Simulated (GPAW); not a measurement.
Computed results, one entry a study.

### Conductance along a series: a Cu chain with one atom pushed aside at constant bond length

The cell holds 11 atoms: 11 Cu. Its edges and angles: a = 9.000 Å, b = 9.000 Å, c = 25.261 Å, α = 90.0°, β = 90.0°, γ = 90.0°. Regions: left lead, 5 atoms (5 Cu); channel, 1 atom (1 Cu); right lead, 5 atoms (5 Cu). Vacuum lies along a and b. The structure is stacked along c, and the current runs across the ab planes.

```
Cu
1.0
     9.00000    0.00000    0.00000
     0.00000    9.00000    0.00000
     0.00000    0.00000   25.26070
Cu
11
Direct
  0.50000 0.50000 0.04553
  0.50000 0.50000 0.13658
  0.50000 0.50000 0.22763
  0.50000 0.50000 0.31868
  0.50000 0.50000 0.40973
  0.53333 0.50000 0.50000
  0.50000 0.50000 0.59027
  0.50000 0.50000 0.68132
  0.50000 0.50000 0.77237
  0.50000 0.50000 0.86342
  0.50000 0.50000 0.95447
```

```yaml
method: GPAW LCAO, PAW setups; Landauer transmission from Green's functions with principal layers (ASE), zero bias
program: GPAW 26.7.0
settings_of_one_run: offset 0.3 Å, DZP basis, PBE, grid spacing 0.2 Å, smearing width 0.1 eV, energies (-3, 3, 0.075) eV, broadening 0.0001 eV, 16 k-points along the leads, period 6.9 Å, temperature 500 K, bias (0.1, 0.2, 0.5, 1, 1.5, 2) V
cost: 5 runs, 2.8 min in all on 1 thread of Intel Xeon Platinum 8375C at 2.90GHz (Ice Lake), shared host (the runs of this entry)
notes: The geometry was built from estimated bond lengths and not relaxed, so the numbers describe this model structure. The run had no spin polarisation, so a magnetic state, which chains and small molecules with open shells often have, wasn’t tested. The currents use the zero-bias T(E) throughout, which holds only while the bias is small against the distance to the nearest feature. Within about eight thermal energies of the Fermi level ln T(E) bends sharply from one computed energy to the next, or the lead’s channel count changes, so the thermal averages, above all the thermopower, rest on an interpolation that may be rough.
conductance_first_and_last_member: 1.10 and 0.999 G₀
largest_and_smallest: 1.10 and 0.999 G₀
```

As the sideways shift goes from 0.3 to 1.2 Å, the conductance goes from 1.10 to 0.999 G₀. The conductance falls at every step of the series.

[Logs are printed without paths, hosts, clocks, repeated set-up lines and the standing remarks that a program may print on its own settings, such as how far it seeks lower states.]

[Hosts, paths, dates, database ids (printed as entryN), source tags and the programs' standing remarks are cut or masked in the printed files.]
